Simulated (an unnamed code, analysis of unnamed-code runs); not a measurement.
# Migration in GeSe2O6 (P2_1/c): P_O exchanging with V_O, charge +1, part 3 of 5

Wanted: path and barrier of a jump of P in GeSe2O6 (P2_1/c) at charge +1. The case: P_O exchanging with V_O, in a cell of 36 host atoms with 1 site emptied and P put on another atom's site.

unnamed code; plane-wave PAW DFT, PBEsol; nudged elastic band between two relaxed defect structures at fixed charge in a uniform background.

So far: Starting point; Relaxation of the start point, charge +1; Relaxation of the end point, charge +1.

## Step 4: Nudged elastic band, charge +1

3 movable images are laid between the ends on a pair-potential path, which keeps atoms from colliding in the first guess. Each image feels the true force across the path and a spring force along it. The highest image is set to climb to the top of the path.

This step: plane-wave PAW DFT, PBEsol; nudged elastic band between two relaxed defect structures at fixed charge in a uniform background.

qp1.neb/input.yaml

```yaml
crystal:
  lattice:
    - [5.07717925, 6.78733022, -0.00408761]
    - [-5.07717925, 6.78733022, 0.00408761]
    - [-4.9500808, 0.0, 7.32442304]
  atoms:
    - { symbol: Ge, position: [-0.00332497, -0.01023409, 0.0173685] }
    - { symbol: Ge, position: [0.50161553, 0.51037239, -0.00507798] }
    - { symbol: Ge, position: [0.2541399, 0.26004887, 0.48821339] }
    - { symbol: Ge, position: [0.74720784, 0.78213573, 0.48883127] }
    - { symbol: Se, position: [0.42562966, 0.73179669, 0.20908912] }
    - { symbol: Se, position: [0.92944912, 0.25418301, 0.19946779] }
    - { symbol: Se, position: [0.05259457, 0.28911015, 0.71302227] }
    - { symbol: Se, position: [0.5046721, 0.82889848, 0.69482099] }
    - { symbol: Se, position: [0.07494909, 0.74460028, 0.82047256] }
    - { symbol: Se, position: [0.57818536, 0.24193358, 0.81473361] }
    - { symbol: Se, position: [0.48362932, 0.19965566, 0.28328408] }
    - { symbol: Se, position: [0.99883195, 0.66936495, 0.31197195] }
    - { symbol: O, position: [0.42343762, 0.73331478, 0.009885] }
    - { symbol: O, position: [0.92752167, 0.22510903, 0.01241151] }
    - { symbol: O, position: [0.02534385, 0.34780653, 0.48869389] }
    - { symbol: O, position: [0.53510622, 0.80240872, 0.51484957] }
    - { symbol: O, position: [0.06839243, 0.74875804, 1.01288885] }
    - { symbol: O, position: [0.5618623, 0.28028703, 0.99072763] }
    - { symbol: O, position: [0.48295042, 0.18352063, 0.48423915] }
    - { symbol: O, position: [0.97839049, 0.67471495, 0.50403592] }
    - { symbol: O, position: [0.11351037, 0.31426512, 0.24406407] }
    - { symbol: O, position: [0.63359123, 0.75595677, 0.28492144] }
    - { symbol: O, position: [0.44156535, 0.64945408, 0.751116] }
    - { symbol: P, position: [0.89291024, 0.14057571, 0.69631527] }
    - { symbol: O, position: [0.38452092, 0.20174293, 0.73904374] }
    - { symbol: O, position: [0.88093061, 0.70107092, 0.73959707] }
    - { symbol: O, position: [0.04743306, 0.86113448, 0.25704114] }
    - { symbol: O, position: [0.5517323, 0.37452579, 0.2399392] }
    - { symbol: O, position: [0.25579866, 0.95701705, 0.10302654] }
    - { symbol: O, position: [0.75037688, 0.47883657, 0.07856284] }
    - { symbol: O, position: [0.28170931, 1.0092079, 0.5711439] }
    - { symbol: O, position: [0.25069933, 0.52603947, 0.91614203] }
    - { symbol: O, position: [0.74062895, 0.01262868, 0.94345852] }
    - { symbol: O, position: [0.22937064, 0.50724407, 0.41633372] }
    - { symbol: O, position: [0.70975541, 0.02175359, 0.38825051] }
total_charge: 1
basis:
  ecutwfc: 420
  xc_grid: 2
hamiltonian:
  xc: pbesol
kpoints:
  mp_grid: { grid: [1, 1, 1] }
scf:
  occupations: { method: fixed }
  max_iter: 60
output:
  forces: true
neb:
  images: 3
  f_tol: 0.03
  climbing: true
  initial_path: idpp
  max_iterations: 45
  order_check: false
  final_atoms:
    - { symbol: Ge, position: [0.00338146, -0.01466614, 0.03377342] }
    - { symbol: Ge, position: [0.50153811, 0.50396385, -0.00651747] }
[... 1 atom line left out ...]
    - { symbol: Ge, position: [0.74614359, 0.76229802, 0.49563958] }
[... 2 atom lines left out ...]
    - { symbol: Se, position: [-0.04715455, 0.24530837, 0.63607432] }
[... 2 atom lines left out ...]
    - { symbol: Se, position: [0.55810495, 0.27060256, 0.7854529] }
[... 3 atom lines left out ...]
    - { symbol: O, position: [0.94066416, 0.22087096, 0.01755089] }
    - { symbol: O, position: [0.01304314, 0.34949759, 0.46864] }
[... 4 atom lines left out ...]
    - { symbol: O, position: [0.97965222, 0.67472629, 0.50402338] }
[... 1 atom line left out ...]
    - { symbol: O, position: [0.60533836, 0.81380866, 0.24732296] }
[... 1 atom line left out ...]
    - { symbol: P, position: [0.77161166, 0.45473566, 0.65351622] }
[... 1 atom line left out ...]
    - { symbol: O, position: [0.88282707, 0.7000981, 0.74951928] }
[... 2 atom lines left out ...]
    - { symbol: O, position: [0.23821164, 0.97421665, 0.07084444] }
[... 3 atom lines left out ...]
    - { symbol: O, position: [0.75633428, 0.05736601, 0.87505276] }
[... 1 atom line left out ...]
    - { symbol: O, position: [0.72159957, 0.00606372, 0.41109673] }
```

Started as:

```bash
$ dft run input.yaml --threads 4 --pin off --max-ram 7536MiB --backend cpu --events-out ev --progress --plain --runs-dir out
```

Numbers of over 12 decimals in the logs are rounded to 6 here.

What it wrote:

```text
[...]
Warning: neb: disabling space-group detection — the band's intermediate images generally break the endpoint symmetry, so no spatial operation reduces the k-mesh or symmetrises the density, except that a semilocal band can use its path's symmetry ahead of [...]
[...]
parallel-image band execution: 3 concurrent image workers
NEB image 0
Crystal: 35 atoms, lattice volume = 504.532 Å³
Basis set: ecut = 420 eV, 9837 PW (Γ), exchange–correlation on 120×120×120 points (8 copies of the dense FFT grid, shifted against one another)
Bands: 195, of which v1, the nominal top of the filled ones, is band 160 counted from 1 (159 counted from 0)
Symmetry: 1 space group operations
k-points: 1
[...]
SCF iter   1: F=—  HF=-73471.480650 eV  |F-HF|=—  |Δ(HF+E_count)|=         —  Δρ=1.32e-2  dr2=1.34e0  ethr=1.77e-3  ⟨swp⟩=5.0  Hψ=623  notcnv=0  defer=32
[...]
SCF iter  11: F=-73471.033561 eV  HF=-73471.033561 eV  |F-HF|=6.40e-8  |Δ(HF+E_count)|=   4.19e-7  Δρ=3.67e-6  dr2=8.35e-8  ethr=3.13e-11  ⟨swp⟩=3.0  Hψ=687  notcnv=0
SCF 1 converged in 11 iterations: F = -73471.033561 eV  dr2 = 8.35e-8
[...]
NSCF: frozen V_eff on 1 k-points
NEB image 4
SCF iter   1: F=—  HF=-73471.089710 eV  |F-HF|=—  |Δ(HF+E_count)|=         —  Δρ=1.29e-2  dr2=1.13e0  ethr=1.77e-3  ⟨swp⟩=5.0  Hψ=636  notcnv=0  defer=33
[...]
SCF iter  11: F=-73470.713205 eV  HF=-73470.713205 eV  |F-HF|=8.04e-8  |Δ(HF+E_count)|=   4.61e-7  Δρ=3.74e-6  dr2=7.94e-8  ethr=3.13e-11  ⟨swp⟩=5.0  Hψ=679  notcnv=0
SCF 2 converged in 11 iterations: F = -73470.713205 eV  dr2 = 7.94e-8
[...]
NEB end point (image 0): max|allowed force component| = 1.287e-2 eV/Å (the criterion of neb.relax_end_points is 1.000e-2)
NEB end point (image 4): max|allowed force component| = 1.278e-2 eV/Å (the criterion of neb.relax_end_points is 1.000e-2)
NEB image 1
SCF iter   1: F=—  HF=-73470.344903 eV  |F-HF|=—  |Δ(HF+E_count)|=         —  Δρ=1.32e-2  dr2=1.20e0  ethr=1.77e-3  ⟨swp⟩=6.0  Hψ=619  notcnv=0  defer=33
[...]
SCF iter  11: F=-73469.954852 eV  HF=-73469.954852 eV  |F-HF|=4.05e-8  |Δ(HF+E_count)|=   3.04e-7  Δρ=3.38e-6  dr2=6.33e-8  ethr=3.13e-11  ⟨swp⟩=5.0  Hψ=626  notcnv=0
SCF 3 converged in 11 iterations: F = -73469.954852 eV  dr2 = 6.33e-8
NEB image 2
SCF iter   1: F=—  HF=-73469.502414 eV  |F-HF|=—  |Δ(HF+E_count)|=         —  Δρ=1.33e-2  dr2=1.11e0  ethr=1.77e-3  ⟨swp⟩=6.0  Hψ=620  notcnv=0  defer=33
[...]
SCF iter  11: F=-73469.136797 eV  HF=-73469.136797 eV  |F-HF|=3.64e-8  |Δ(HF+E_count)|=   3.20e-7  Δρ=3.28e-6  dr2=5.80e-8  ethr=3.13e-11  ⟨swp⟩=4.0  Hψ=642  notcnv=0
SCF 4 converged in 11 iterations: F = -73469.136797 eV  dr2 = 5.80e-8
NEB image 3
SCF iter   1: F=—  HF=-73470.202431 eV  |F-HF|=—  |Δ(HF+E_count)|=         —  Δρ=1.31e-2  dr2=1.04e0  ethr=1.77e-3  ⟨swp⟩=6.0  Hψ=619  notcnv=0  defer=33
[...]
SCF iter  12: F=-73469.846546 eV  HF=-73469.846546 eV  |F-HF|=2.43e-8  |Δ(HF+E_count)|=   6.84e-8  Δρ=1.63e-6  dr2=1.73e-8  ethr=3.13e-11  ⟨swp⟩=4.0  Hψ=583  notcnv=0
SCF 5 converged in 12 iterations: F = -73469.846546 eV  dr2 = 1.73e-8
NEB iter   1: max|band force component| = 4.605e0 eV/Å  barrier→ = 1.8968 eV  barrier← = 1.5764 eV  Δτ_max = 0.1984 Å  (56 SCF iters)
NEB image 1
[...]
iter 1 solved again at ethr=2.32e-4 eV; its pass at ethr=3.10e-3 eV (dr2=7.41e-1 eV) is discarded
[...]
SCF iter  11: F=-73470.494241 eV  HF=-73470.494241 eV  |F-HF|=1.84e-8  |Δ(HF+E_count)|=   7.66e-8  Δρ=1.93e-6  dr2=2.47e-8  ethr=3.13e-11  ⟨swp⟩=4.0  Hψ=583  notcnv=0
SCF 6 converged in 11 iterations: F = -73470.494241 eV  dr2 = 2.47e-8
NEB image 2
[...]
SCF iter  11: F=-73469.977295 eV  HF=-73469.977295 eV  |F-HF|=1.67e-8  |Δ(HF+E_count)|=   1.50e-7  Δρ=3.10e-6  dr2=5.53e-8  ethr=3.13e-11  ⟨swp⟩=5.0  Hψ=600  notcnv=0
SCF 7 converged in 11 iterations: F = -73469.977295 eV  dr2 = 5.53e-8
NEB image 3
[...]
SCF iter  11: F=-73470.356203 eV  HF=-73470.356203 eV  |F-HF|=2.08e-8  |Δ(HF+E_count)|=   1.13e-7  Δρ=2.57e-6  dr2=3.77e-8  ethr=3.13e-11  ⟨swp⟩=4.0  Hψ=584  notcnv=0
SCF 8 converged in 11 iterations: F = -73470.356203 eV  dr2 = 3.77e-8
NEB iter   2: max|band force component| = 6.933e-1 eV/Å  barrier→ = 1.0563 eV  barrier← = 0.7359 eV  Δτ_max = 0.1677 Å  (33 SCF iters)
NEB image 1
[...]
SCF iter  10: F=-73470.604000 eV  HF=-73470.604000 eV  |F-HF|=3.20e-8  |Δ(HF+E_count)|=   1.04e-7  Δρ=2.34e-6  dr2=3.38e-8  ethr=3.13e-11  ⟨swp⟩=4.0  Hψ=585  notcnv=0
SCF 9 converged in 10 iterations: F = -73470.604000 eV  dr2 = 3.38e-8
NEB image 2
[...]
SCF iter  10: F=-73470.142950 eV  HF=-73470.142950 eV  |F-HF|=2.38e-8  |Δ(HF+E_count)|=   1.24e-7  Δρ=4.19e-6  dr2=9.28e-8  ethr=3.13e-11  ⟨swp⟩=3.0  Hψ=682  notcnv=0
SCF 10 converged in 10 iterations: F = -73470.142950 eV  dr2 = 9.28e-8
NEB image 3
[...]
SCF iter  10: F=-73470.419408 eV  HF=-73470.419408 eV  |F-HF|=1.43e-8  |Δ(HF+E_count)|=   4.51e-8  Δρ=1.57e-6  dr2=1.38e-8  ethr=3.13e-11  ⟨swp⟩=4.0  Hψ=582  notcnv=0
SCF 11 converged in 10 iterations: F = -73470.419408 eV  dr2 = 1.38e-8
NEB iter   3: max|band force component| = 4.606e-1 eV/Å  barrier→ = 0.8906 eV  barrier← = 0.5703 eV  CI = image 2  Δτ_max = 0.1948 Å  (30 SCF iters)
[... from here on, the SCF cycles and remarks between the steps are left out ...]
NEB iter   4: max|band force component| = 3.948e-1 eV/Å  barrier→ = 0.8211 eV  barrier← = 0.5008 eV  CI = image 2  Δτ_max = 0.1171 Å  (32 SCF iters)
NEB iter   5: max|band force component| = 2.385e-1 eV/Å  barrier→ = 0.7902 eV  barrier← = 0.4698 eV  CI = image 2  Δτ_max = 0.2000 Å  (27 SCF iters)
NEB iter   6: max|band force component| = 3.765e-1 eV/Å  barrier→ = 0.7355 eV  barrier← = 0.4152 eV  CI = image 2  Δτ_max = 0.1011 Å  (28 SCF iters)
NEB iter   7: max|band force component| = 3.510e-1 eV/Å  barrier→ = 0.6963 eV  barrier← = 0.3759 eV  CI = image 2  Δτ_max = 0.1009 Å  (28 SCF iters)
NEB iter   8: max|band force component| = 3.431e-1 eV/Å  barrier→ = 0.6866 eV  barrier← = 0.3663 eV  CI = image 2  Δτ_max = 0.2000 Å  (26 SCF iters)
NEB iter   9: max|band force component| = 3.031e-1 eV/Å  barrier→ = 0.6828 eV  barrier← = 0.3625 eV  CI = image 2  Δτ_max = 0.0985 Å  (30 SCF iters)
NEB iter  10: max|band force component| = 1.319e-1 eV/Å  barrier→ = 0.6752 eV  barrier← = 0.3549 eV  CI = image 2  Δτ_max = 0.0443 Å  (27 SCF iters)
NEB iter  11: max|band force component| = 8.295e-2 eV/Å  barrier→ = 0.6707 eV  barrier← = 0.3503 eV  CI = image 2  Δτ_max = 0.0666 Å  (23 SCF iters)
NEB iter  12: max|band force component| = 6.305e-2 eV/Å  barrier→ = 0.6697 eV  barrier← = 0.3494 eV  CI = image 2  Δτ_max = 0.2000 Å  (25 SCF iters)
NEB iter  13: max|band force component| = 3.045e-1 eV/Å  barrier→ = 0.6694 eV  barrier← = 0.3490 eV  CI = image 2  Δτ_max = 0.0990 Å  (24 SCF iters)
NEB iter  14: max|band force component| = 5.588e-2 eV/Å  barrier→ = 0.6691 eV  barrier← = 0.3487 eV  CI = image 2  Δτ_max = 0.0260 Å  (22 SCF iters)
NEB iter  15: max|band force component| = 5.802e-2 eV/Å  barrier→ = 0.6689 eV  barrier← = 0.3486 eV  CI = image 2  Δτ_max = 0.0130 Å  (20 SCF iters)
NEB iter  16: max|band force component| = 4.495e-2 eV/Å  barrier→ = 0.6689 eV  barrier← = 0.3485 eV  CI = image 2  Δτ_max = 0.0130 Å  (20 SCF iters)
NEB iter  17: max|band force component| = 4.386e-2 eV/Å  barrier→ = 0.6688 eV  barrier← = 0.3485 eV  CI = image 2  Δτ_max = 0.0261 Å  (19 SCF iters)
NEB iter  18: max|band force component| = 4.983e-2 eV/Å  barrier→ = 0.6688 eV  barrier← = 0.3485 eV  CI = image 2  Δτ_max = 0.0260 Å  (17 SCF iters)
NEB iter  19: max|band force component| = 3.908e-2 eV/Å  barrier→ = 0.6688 eV  barrier← = 0.3485 eV  CI = image 2  Δτ_max = 0.0130 Å  (16 SCF iters)
NEB iter  20: max|band force component| = 3.777e-2 eV/Å  barrier→ = 0.6688 eV  barrier← = 0.3485 eV  CI = image 2  Δτ_max = 0.0130 Å  (16 SCF iters)
NEB image 1
[...]
SCF iter   2: F=-73470.748502 eV  HF=-73470.748502 eV  |F-HF|=2.42e-8  |Δ(HF+E_count)|=   1.42e-6  Δρ=6.20e-6  dr2=6.71e-8  ethr=3.13e-11  ⟨swp⟩=3.0  Hψ=686  notcnv=0
SCF 63 converged in 2 iterations: F = -73470.748502 eV  dr2 = 6.71e-8
NEB image 2
[...]
SCF iter   3: F=-73470.364730 eV  HF=-73470.364730 eV  |F-HF|=5.67e-8  |Δ(HF+E_count)|=   3.16e-8  Δρ=4.20e-6  dr2=7.09e-8  ethr=3.13e-11  ⟨swp⟩=5.0  Hψ=643  notcnv=0
SCF 64 converged in 3 iterations: F = -73470.364730 eV  dr2 = 7.09e-8
NEB image 3
[...]
SCF iter   7: F=-73470.454225 eV  HF=-73470.454225 eV  |F-HF|=1.54e-8  |Δ(HF+E_count)|=   9.65e-8  Δρ=3.77e-6  dr2=8.62e-8  ethr=3.13e-11  ⟨swp⟩=5.0  Hψ=594  notcnv=0
SCF 65 converged in 7 iterations: F = -73470.454225 eV  dr2 = 8.62e-8
NEB image 1
[...]
NEB image 3
[...]
NEB image 2
[...]
the band table was solved once a step of the walk had ended and its energy, with any forces and stress, was formed, with the checks that follow a solve (850 applications of the Hamiltonian). They found nothing against the state; [...]
NEB iter  21: max|band force component| = 1.823e-2 eV/Å  barrier→ = 0.6688 eV  barrier← = 0.3485 eV  CI = image 2  Δτ_max = 0.0000 Å  (12 SCF iters)
SCF converged after 3 iterations
Free energy (F): -73470.364730 eV
[...]
Internal energy: -73470.364730 eV  (E = F + TS)
E sigma→0 (E₀):  -73470.364730 eV
Fermi energy:    5.393651 eV
[...]
--- Forces (eV/Å), atoms counted from 1 ---
  atom   1  Ge     0.00003518    -0.00009934     0.00038626
  atom   2  Ge    -0.00016229     0.00005527    -0.00000502
  [... 1 atom left out ...]
  atom   4  Ge    -0.00001215     0.00015662    -0.00025040
  [... 2 atoms left out ...]
  atom   7  Se    -0.00020220    -0.00028374     0.00033640
  [... 2 atoms left out ...]
  atom  10  Se     0.00002141     0.00017113     0.00003887
  [... 3 atoms left out ...]
  atom  14  O      0.00016557    -0.00004916    -0.00037643
  atom  15  O     -0.00006270     0.00013096    -0.00029116
  [... 4 atoms left out ...]
  atom  20  O     -0.00002449     0.00010074    -0.00007455
  [... 1 atom left out ...]
  atom  22  O      0.00011945    -0.00003553     0.00022842
  [... 1 atom left out ...]
  atom  24  P     -0.00001114     0.00000573    -0.00005803
  [... 1 atom left out ...]
  atom  26  O     -0.00002429    -0.00003727     0.00005862
  [... 9 atoms left out ...]
  max |Σ_I F_I| component: 8.00e-5 eV/Å
--- Band table (eV) ---
[...]
this run last wrote the band of iteration 21 to <dir>
--- NEB band (5 images, 21 band iterations, 531 SCF iterations) ---
  forward barrier  = 0.668831 eV
  backward barrier = 0.348475 eV
  climbing image's point = of an order that was not read
  energies are F+E_penalty+E_count in eV, relative to image 0
  image     s (Å)  Δ vs image 0  max|band force component| (eV/Å)
      0    0.0000      0.000000                                 —
      1    0.9182      0.285059                          2.940e-4
  *   2    1.8363      0.668831                          4.506e-4
      3    3.1231      0.579336                          1.823e-2
      4    4.4110      0.320356                                 —
  climbing-image geometry (image 2):
  cell:  # Å, volume = 504.5318 Å³
    - [5.07717925, 6.78733022, -0.00408761]
    - [-5.07717925, 6.78733022, 0.00408761]
    - [-4.9500808, 0.0, 7.32442304]
  atoms:
    - { symbol: Ge, position: [-0.024021, 0.009240, 0.003503] }
    - { symbol: Ge, position: [0.497979, 0.517219, 0.000750] }
    - { symbol: Ge, position: [0.263210, 0.261471, 0.481413] }
    - { symbol: Ge, position: [0.747989, 0.786114, 0.480664] }
    - { symbol: Se, position: [0.415484, 0.756189, 0.197827] }
    - { symbol: Se, position: [0.931238, 0.260664, 0.205426] }
    - { symbol: Se, position: [0.084566, 0.161348, 0.707468] }
    - { symbol: Se, position: [0.518875, 0.819474, 0.697431] }
    - { symbol: Se, position: [0.066119, 0.759689, 0.803250] }
    - { symbol: Se, position: [0.563028, 0.256510, 0.824795] }
    - { symbol: Se, position: [0.493700, 0.200413, 0.284513] }
    - { symbol: Se, position: [0.993491, 0.675065, 0.298425] }
    - { symbol: O, position: [0.416555, 0.746169, 0.003845] }
    - { symbol: O, position: [0.909139, 0.236362, 0.012854] }
    - { symbol: O, position: [0.040008, 0.317375, 0.488220] }
    - { symbol: O, position: [0.542412, 0.791695, 0.514643] }
    - { symbol: O, position: [0.046706, 0.782507, 0.985778] }
    - { symbol: O, position: [0.545896, 0.279776, 1.008289] }
    - { symbol: O, position: [0.493220, 0.181172, 0.487726] }
    - { symbol: O, position: [0.972039, 0.666543, 0.492934] }
    - { symbol: O, position: [0.121210, 0.311918, 0.237027] }
    - { symbol: O, position: [0.611935, 0.800464, 0.256521] }
    - { symbol: O, position: [0.451117, 0.643452, 0.758426] }
    - { symbol: P, position: [0.821787, 0.266019, 0.680661] }
    - { symbol: O, position: [0.383196, 0.208541, 0.731460] }
    - { symbol: O, position: [0.880901, 0.703311, 0.731506] }
    - { symbol: O, position: [0.042186, 0.865467, 0.249111] }
    - { symbol: O, position: [0.547258, 0.385549, 0.244916] }
    - { symbol: O, position: [0.234663, 0.978758, 0.082678] }
    - { symbol: O, position: [0.749703, 0.484347, 0.087967] }
    - { symbol: O, position: [0.298538, 1.002680, 0.573246] }
    - { symbol: O, position: [0.245020, 0.541581, 0.915730] }
    - { symbol: O, position: [0.729690, 0.026305, 0.940884] }
    - { symbol: O, position: [0.223618, 0.511503, 0.406014] }
    - { symbol: O, position: [0.722502, 0.024234, 0.397895] }
```

Elapsed: 4.9 min, on 4 threads of Arm Neoverse N1, shared host; peak memory 1.5 GiB.

The path, image by image:

| image | path (Å) | energy (eV) | P24: x, y, z (Å) |
| --- | --- | --- | --- |
| 0 | 0.000 | 0.0000 | 0.373, 7.015, 5.097 |
| 1 | 0.918 | 0.2851 | -0.096, 7.017, 5.002 |
| 2 | 1.836 | 0.6688 | -0.548, 7.383, 4.983 |
| 3 | 3.123 | 0.5793 | -1.042, 8.108, 5.303 |
| 4 | 4.411 | 0.3204 | -1.626, 8.324, 4.785 |

Numbers from this step:

```
free energy      : -73470.3647 eV
barrier forward  : 0.6688 eV
barrier backward : 0.3485 eV
end less start   : 0.3204 eV
hop length       : 2.410 Å
```

Track of the atom that was set to move:

| image | x (Å) | y (Å) | z (Å) | nearest neighbour | distance (Å) |
| --- | --- | --- | --- | --- | --- |
| 0 | 0.373 | 7.015 | 5.097 | Se | 2.096 |
| 1 | -0.096 | 7.017 | 5.002 | Se | 2.076 |
| 2 | -0.548 | 7.383 | 4.983 | Se | 2.048 |
| 3 | -1.042 | 8.108 | 5.303 | Se | 2.053 |
| 4 | -1.626 | 8.324 | 4.785 | Se | 2.083 |

The band met its tolerance of 0.03 eV/Å after 21 iterations, with image 2 on top (the start counts as 0). P24, which moves farthest between the ends, has 1 Se at 2.10 Å and 1 Ge at 2.39 Å nearest at the start and 1 Se at 2.05 Å at the top. In at least one step between neighbouring images a covalent bond changes partner or an atom goes far. The images sample such a step coarsely, so the top may lie higher.

[end of part 3 of 5]

[Logs are printed without paths, hosts, clocks, repeated set-up lines and the standing remarks that a program may print on its own settings, such as how far it seeks lower states.]

[Hosts, paths, dates, database ids (printed as entryN), source tags and the programs' standing remarks are cut or masked in the printed files.]
